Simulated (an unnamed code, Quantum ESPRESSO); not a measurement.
# Band offsets of the GaP/Si(110) superlattice, 5 + 5 layers, a = 5.38 Å, part 2 of 8

Aim: valence and conduction offsets of the GaP/Si(110) superlattice, 5 + 5 layers, a = 5.38 Å from the line-up of mean potentials.

Quantum ESPRESSO 7.5; plane-wave DFT, LDA, GBRV ultrasoft pseudopotentials; geometry and cross-check by the unnamed code with PAW datasets.

So far. Step 2 (Geometry from the unnamed code): The relaxation lowers the energy by 6 meV an atom.

### Step 3. Self-consistent run of bulk GaP

Each bulk is run alone at the common lattice constant, to place its band edges against its own mean potential.

Level of this step: plane-wave DFT, LDA, GBRV ultrasoft pseudopotentials (Quantum ESPRESSO 7.5).

System of this step: GaP, zinc blende at a = 5.38 Å. Symmetry: F-43m, No. 216, cubic system. The conventional cell has a = 5.380 Å, b = 5.380 Å, c = 5.380 Å, α = 90.00°, β = 90.00°, γ = 90.00°. Nearest to Ga lie 4 P at 2.33 Å. Nearest to P lie 4 Ga at 2.33 Å. Farther neighbours are not listed.

Contents of a.in:

```
&control
  prefix = 'a'
  outdir = './out'
  pseudo_dir = './pseudo'
  calculation = 'scf'
  tprnfor = .true.
/
&system
  ibrav = 0
  nat = 4
  ntyp = 2
  ecutwfc = 40
  ecutrho = 200
  occupations = 'smearing'
  smearing = 'fd'
  degauss = 0.002
/
&electrons
  conv_thr = 1e-07
  mixing_beta = 0.5
  electron_maxstep = 120
/
ATOMIC_SPECIES
  Ga  69.7230  ga_lda_v1.4.uspp.F.UPF
  P   30.9738  p_lda_v1.5.uspp.F.UPF
CELL_PARAMETERS angstrom
  5.38000000000000 0.00000000000000 0.00000000000000
  0.00000000000000 3.80423448278363 0.00000000000000
  0.00000000000000 0.00000000000000 3.80423448278363
ATOMIC_POSITIONS crystal
  Ga  0.000000000000 0.000000000000 0.000000000000
  P   0.250000000000 0.500000000000 0.000000000000
  Ga  0.500000000000 0.500000000000 0.500000000000
  P   0.750000000000 0.000000000000 0.500000000000
K_POINTS automatic
  6 8 8 0 0 0
```

Command:

```sh
$ OMP_NUM_THREADS=1 mpirun -n 4 pw.x -nk 4 -in a.in > a.out
```

The program printed:

```text
Program PWSCF v.7.5 starts
[citation notice left out]

     Parallel version (MPI & OpenMP), running on       4 processor cores
     Number of MPI processes:                 4
     Threads/MPI process:                     1

     MPI processes distributed on     1 nodes
[...]
Current dimensions of program PWSCF are:
     Max number of different atomic species (ntypx) = 10
     Max number of k-points (npk) =  40000
     Max angular momentum in pseudopotentials (lmaxx) =  4
     Found identity + ( -0.5000  0.5000  0.5000) symmetry
     This is a supercell, fractional translations are disabled
     Message from routine setup:
     using ibrav=0 with symmetry is DISCOURAGED, use correct ibrav instead

     K-points division:     npool     =       4
     Subspace diagonalization in iterative solution of the eigenvalue problem:
     a serial algorithm will be used

     G-vector sticks info
     --------------------
     sticks:   dense  smooth     PW     G-vecs:    dense   smooth      PW
     Sum        1161     937    279                25065    17857    2995

     Using Slab Decomposition

     bravais-lattice index     =            0
     lattice parameter (alat)  =      10.1667  a.u.
     unit-cell volume          =     525.4283 (a.u.)^3
     number of atoms/cell      =            4
     number of atomic types    =            2
     number of electrons       =        48.00
     number of Kohn-Sham states=           29
     kinetic-energy cutoff     =      40.0000  Ry
     charge density cutoff     =     200.0000  Ry
     scf convergence threshold =      1.0E-07
     mixing beta               =       0.5000
     number of iterations used =            8  plain     mixing
     Exchange-correlation=  SLA  PZ   NOGX NOGC
                           (   1   1   0   0   0   0   0)

     celldm(1)=  10.166727  celldm(2)=   0.000000  celldm(3)=   0.000000
     celldm(4)=   0.000000  celldm(5)=   0.000000  celldm(6)=   0.000000

     crystal axes: (cart. coord. in units of alat)
               a(1) = (   1.000000   0.000000   0.000000 )
               a(2) = (   0.000000   0.707107   0.000000 )
               a(3) = (   0.000000   0.000000   0.707107 )

     reciprocal axes: (cart. coord. in units 2 pi/alat)
               b(1) = (  1.000000  0.000000  0.000000 )
               b(2) = (  0.000000  1.414214  0.000000 )
               b(3) = (  0.000000  0.000000  1.414214 )

     PseudoPot. # 1 for Ga read from file:
     ./pseudo/ga_lda_v1.4.uspp.F.UPF
     Pseudo is Ultrasoft + core correction, Zval = 19.0
     Generated by new atomic code, or converted to UPF format
     Using radial grid of  871 points,  6 beta functions with:
                l(1) =   0
                l(2) =   0
                l(3) =   1
                l(4) =   1
                l(5) =   2
                l(6) =   2
     Q(r) pseudized with  8 coefficients,  rinner =    1.250   1.250   1.250
                                                       1.250   1.250

     PseudoPot. # 2 for P  read from file:
     ./pseudo/p_lda_v1.5.uspp.F.UPF
     Pseudo is Ultrasoft + core correction, Zval =  5.0
     Generated by new atomic code, or converted to UPF format
     Using radial grid of  903 points,  6 beta functions with:
                l(1) =   0
                l(2) =   0
                l(3) =   1
                l(4) =   1
                l(5) =   2
                l(6) =   2
     Q(r) pseudized with  8 coefficients,  rinner =    1.300   1.300   1.300
                                                       1.300   1.300

     atomic species   valence    mass     pseudopotential
     Ga               19.00    69.72300     Ga( 1.00)
     P                 5.00    30.97380     P ( 1.00)

      8 Sym. Ops. (no inversion) found

   Cartesian axes

     site n.     atom                  positions (alat units)
         1        Ga     tau(   1) = (   0.0000000   0.0000000   0.0000000  )
         2        P      tau(   2) = (   0.2500000   0.3535534   0.0000000  )
         3        Ga     tau(   3) = (   0.5000000   0.3535534   0.3535534  )
         4        P      tau(   4) = (   0.7500000   0.0000000   0.3535534  )

     number of k points=    60  Fermi-Dirac smearing, width (Ry)=  0.0020
                       cart. coord. in units 2pi/alat
        k(    1) = (   0.0000000   0.0000000   0.0000000), wk =   0.0052083
        k(    2) = (   0.0000000   0.0000000   0.1767767), wk =   0.0208333
        k(    3) = (   0.0000000   0.0000000   0.3535534), wk =   0.0208333
        k(    4) = (   0.0000000   0.0000000   0.5303301), wk =   0.0208333
        k(    5) = (   0.0000000   0.0000000  -0.7071068), wk =   0.0104167
        k(    6) = (   0.0000000   0.1767767   0.1767767), wk =   0.0208333
        k(    7) = (   0.0000000   0.1767767   0.3535534), wk =   0.0416667
        k(    8) = (   0.0000000   0.1767767   0.5303301), wk =   0.0416667
        k(    9) = (   0.0000000   0.1767767  -0.7071068), wk =   0.0208333
        k(   10) = (   0.0000000   0.3535534   0.3535534), wk =   0.0208333
[...]
k(   60) = (  -0.5000000  -0.7071068  -0.7071068), wk =   0.0052083

     Dense  grid:    25065 G-vectors     FFT dimensions: (  45,  36,  36)

     Smooth grid:    17857 G-vectors     FFT dimensions: (  45,  30,  30)

     Check: negative core charge=   -0.000001

     Initial potential from superposition of free atoms

     starting charge      45.9997, renormalised to      48.0000
     Starting wfcs are   32 randomized atomic wfcs

     Self-consistent Calculation

     iteration #  1     ecut=    40.00 Ry     beta= 0.50
     Davidson diagonalization with overlap
     ethr =  1.00E-02,  avg # of iterations =  3.6

     total energy              =    -853.89295672 Ry
     estimated scf accuracy    <      14.26868269 Ry

     iteration #  2     ecut=    40.00 Ry     beta= 0.50
[...]
total energy              =    -860.77205201 Ry
     estimated scf accuracy    <       4.92222126 Ry

     iteration #  3     ecut=    40.00 Ry     beta= 0.50
[...]
total energy              =    -861.14018032 Ry
     estimated scf accuracy    <       0.42750833 Ry

     iteration #  4     ecut=    40.00 Ry     beta= 0.50
[...]
total energy              =    -861.17626357 Ry
     estimated scf accuracy    <       0.03643495 Ry

     iteration #  5     ecut=    40.00 Ry     beta= 0.50
[...]
total energy              =    -861.18643155 Ry
     estimated scf accuracy    <       0.00016634 Ry

     iteration #  6     ecut=    40.00 Ry     beta= 0.50
[...]
c_bands:  1 eigenvalues not converged
[...]
total energy              =    -861.18672509 Ry
     estimated scf accuracy    <       0.00015458 Ry

     iteration #  7     ecut=    40.00 Ry     beta= 0.50
[...]
total energy              =    -861.18676496 Ry
     estimated scf accuracy    <       0.00000328 Ry

     iteration #  8     ecut=    40.00 Ry     beta= 0.50
[...]
total energy              =    -861.18676273 Ry
     estimated scf accuracy    <       0.00000840 Ry

     iteration #  9     ecut=    40.00 Ry     beta= 0.50
[...]
End of self-consistent calculation

          k = 0.0000 0.0000 0.0000 (  2245 PWs)   bands (ev):

   -85.7323 -85.7321 -85.7321 -85.7318 -85.7313 -85.7313  -6.8023  -6.6708
    -6.6708  -6.6708  -6.6006  -6.5961  -6.5961  -6.5577  -6.5576  -6.5325
    -4.8185  -1.6210   0.9656   5.1608   5.1608   8.0077   8.0080   8.0080
     9.4272   9.6456   9.9336  11.7848  11.7848

          k = 0.0000 0.0000 0.1768 (  2255 PWs)   bands (ev):

   -85.7323 -85.7321 -85.7320 -85.7318 -85.7316 -85.7315  -6.7970  -6.6826
    -6.6678  -6.6657  -6.6057  -6.5988  -6.5927  -6.5586  -6.5568  -6.5358
    -4.6750  -1.5983   1.0224   4.5555   5.2771   6.8458   7.5769   7.9438
     9.6458  10.6018  10.6132  11.8520  11.9178

          k = 0.0000 0.0000 0.3536 (  2256 PWs)   bands (ev):

   -85.7323 -85.7321 -85.7320 -85.7318 -85.7316 -85.7315  -6.7846  -6.7093
    -6.6592  -6.6546  -6.6191  -6.6065  -6.5809  -6.5610  -6.5546  -6.5437
    -4.2585  -1.6552   1.1889   3.8078   5.1549   5.6125   6.5495   7.7210
    10.0101  11.0741  12.2200  12.3102  12.7568

          k = 0.0000 0.0000 0.5303 (  2246 PWs)   bands (ev):

   -85.7321 -85.7321 -85.7319 -85.7317 -85.7317 -85.7312  -6.7713  -6.7366
    -6.6467  -6.6447  -6.6310  -6.6182  -6.5665  -6.5620  -6.5530  -6.5528
    -3.6101  -2.0682   1.5886   3.6321   3.7697   5.3844   6.1228   7.3001
    10.5501  11.3098  12.9207  12.9477  13.8228

          k = 0.0000 0.0000-0.7071 (  2250 PWs)   bands (ev):

   -85.7321 -85.7320 -85.7320 -85.7316 -85.7316 -85.7315  -6.7570  -6.7569
    -6.6383  -6.6382  -6.6325  -6.6321  -6.5596  -6.5593  -6.5564  -6.5560
    -2.8164  -2.8163   2.4116   2.4116   4.3847   4.3848   6.7261   6.7261
    11.1068  11.1068  13.6777  13.6777  13.8234

          k = 0.0000 0.1768 0.1768 (  2260 PWs)   bands (ev):

   -85.7323 -85.7322 -85.7321 -85.7318 -85.7316 -85.7316  -6.7923  -6.6969
    -6.6604  -6.6603  -6.6109  -6.6025  -6.5870  -6.5625  -6.5540  -6.5387
    -4.5334  -1.5667   1.0677   4.6410   4.7063   6.4367   7.3064   7.3067
    10.6040  10.8313  10.9557  11.4847  12.7850

[...]
the Fermi energy is     8.7517 ev

!    total energy              =    -861.18676471 Ry
     estimated scf accuracy    <       0.00000004 Ry
     smearing contrib. (-TS)   =      -0.00000000 Ry
     internal energy E=F+TS    =    -861.18676471 Ry

     The total energy is F=E-TS. E is the sum of the following terms:
     one-electron contribution =    -785.01418413 Ry
     hartree contribution      =     409.41322697 Ry
     xc contribution           =    -107.46516361 Ry
     ewald contribution        =    -378.12064394 Ry

     convergence has been achieved in   9 iterations

     Forces acting on atoms (cartesian axes, Ry/au):

     atom    1 type  1   force =     0.00000000    0.00000000    0.00000000
     atom    2 type  2   force =    -0.00000319    0.00000000    0.00000000
     atom    3 type  1   force =     0.00000000    0.00000000    0.00000000
     atom    4 type  2   force =     0.00000319    0.00000000    0.00000000

     Total force =     0.000005     Total SCF correction =     0.000046
     SCF correction compared to forces is large: reduce conv_thr to get better values

[...]
=------------------------------------------------------------------------------=
   JOB DONE.
=------------------------------------------------------------------------------=
```

Hardware: 4 MPI ranks of Arm Neoverse V2, shared host.

This step gave:

* free energy: -11717.0428 eV
* Fermi energy: 8.752 eV

The run needed 9 iterations to bring the estimated error under 1e-07 Ry.

(Continued in part 3 of 8.)

[Logs are printed without paths, hosts, clocks, repeated set-up lines and the standing remarks that a program may print on its own settings, such as how far it seeks lower states.]

[Hosts, paths, dates, database ids (printed as entryN), source tags and the programs' standing remarks are cut or masked in the printed files.]

[Maps of the electrostatic potential energy from the unnamed code leave out the sawtooth potential of an applied field or a dipole correction, so their vacuum need not be flat; planar profiles and work functions include it.]
